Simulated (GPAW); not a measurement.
# Calculated records

```
Settings that the conductance of a Sn chain with an O atom bridging one bond nee
1.0
     9.00000    0.00000    0.00000
     0.00000    9.00000    0.00000
     0.00000    0.00000   27.70000
Sn O
10 1
Direct
  0.50000 0.50000 0.04964
  0.50000 0.50000 0.14892
  0.50000 0.50000 0.24819
  0.50000 0.50000 0.34747
  0.50000 0.50000 0.44675
  0.50000 0.50000 0.55325
  0.50000 0.50000 0.65253
  0.50000 0.50000 0.75181
  0.50000 0.50000 0.85108
  0.50000 0.50000 0.95036
  0.62440 0.50000 0.50000
# method: GPAW LCAO, PAW setups; Landauer transmission from Green's functions with principal layers (ASE), zero bias (and 1 further level or step)
# program: GPAW 26.7.0
# settings of one run: szp(dzp) basis, PBE, grid spacing 0.18 Å, smearing width 0.1 eV, energies (-2, 2, 0.05) eV, broadening 0.0001 eV, 1×1×3 SCF mesh, 14 k-points along the leads, period 8.25 Å, temperature 500 K, bias (0.1, 0.2, 0.5, 1, 1.5, 2) V
# cost: 17 runs, 15 min in all on 2 threads of Intel Xeon 6975P-C (Granite Rapids), shared host (the runs of this entry)
# notes: The geometry was built from estimated bond lengths and not relaxed, so the numbers describe this model structure. Spin-orbit coupling is left out, which matters for the heavy atoms here. The currents use the zero-bias T(E) throughout, which holds only while the bias is small against the distance to the nearest feature.
# conductance at the base settings: 1.01 G₀
# range over the width of the vacuum box (5 to 13 Å): 1.00 to 1.30 G₀
# range over the k-points along the junction cell (1 to 6): 0.973 to 1.01 G₀
# range over the broadening (1.0e-6 to 0.05 eV): 0.576 to 1.01 G₀
# range over the k-points along the lead (2 to 30): 0.970 to 1.02 G₀
```

[Logs are printed without paths, hosts, clocks, repeated set-up lines and the standing remarks that a program may print on its own settings, such as how far it seeks lower states.]

[Hosts, paths, dates, database ids (printed as entryN), source tags and the programs' standing remarks are cut or masked in the printed files.]
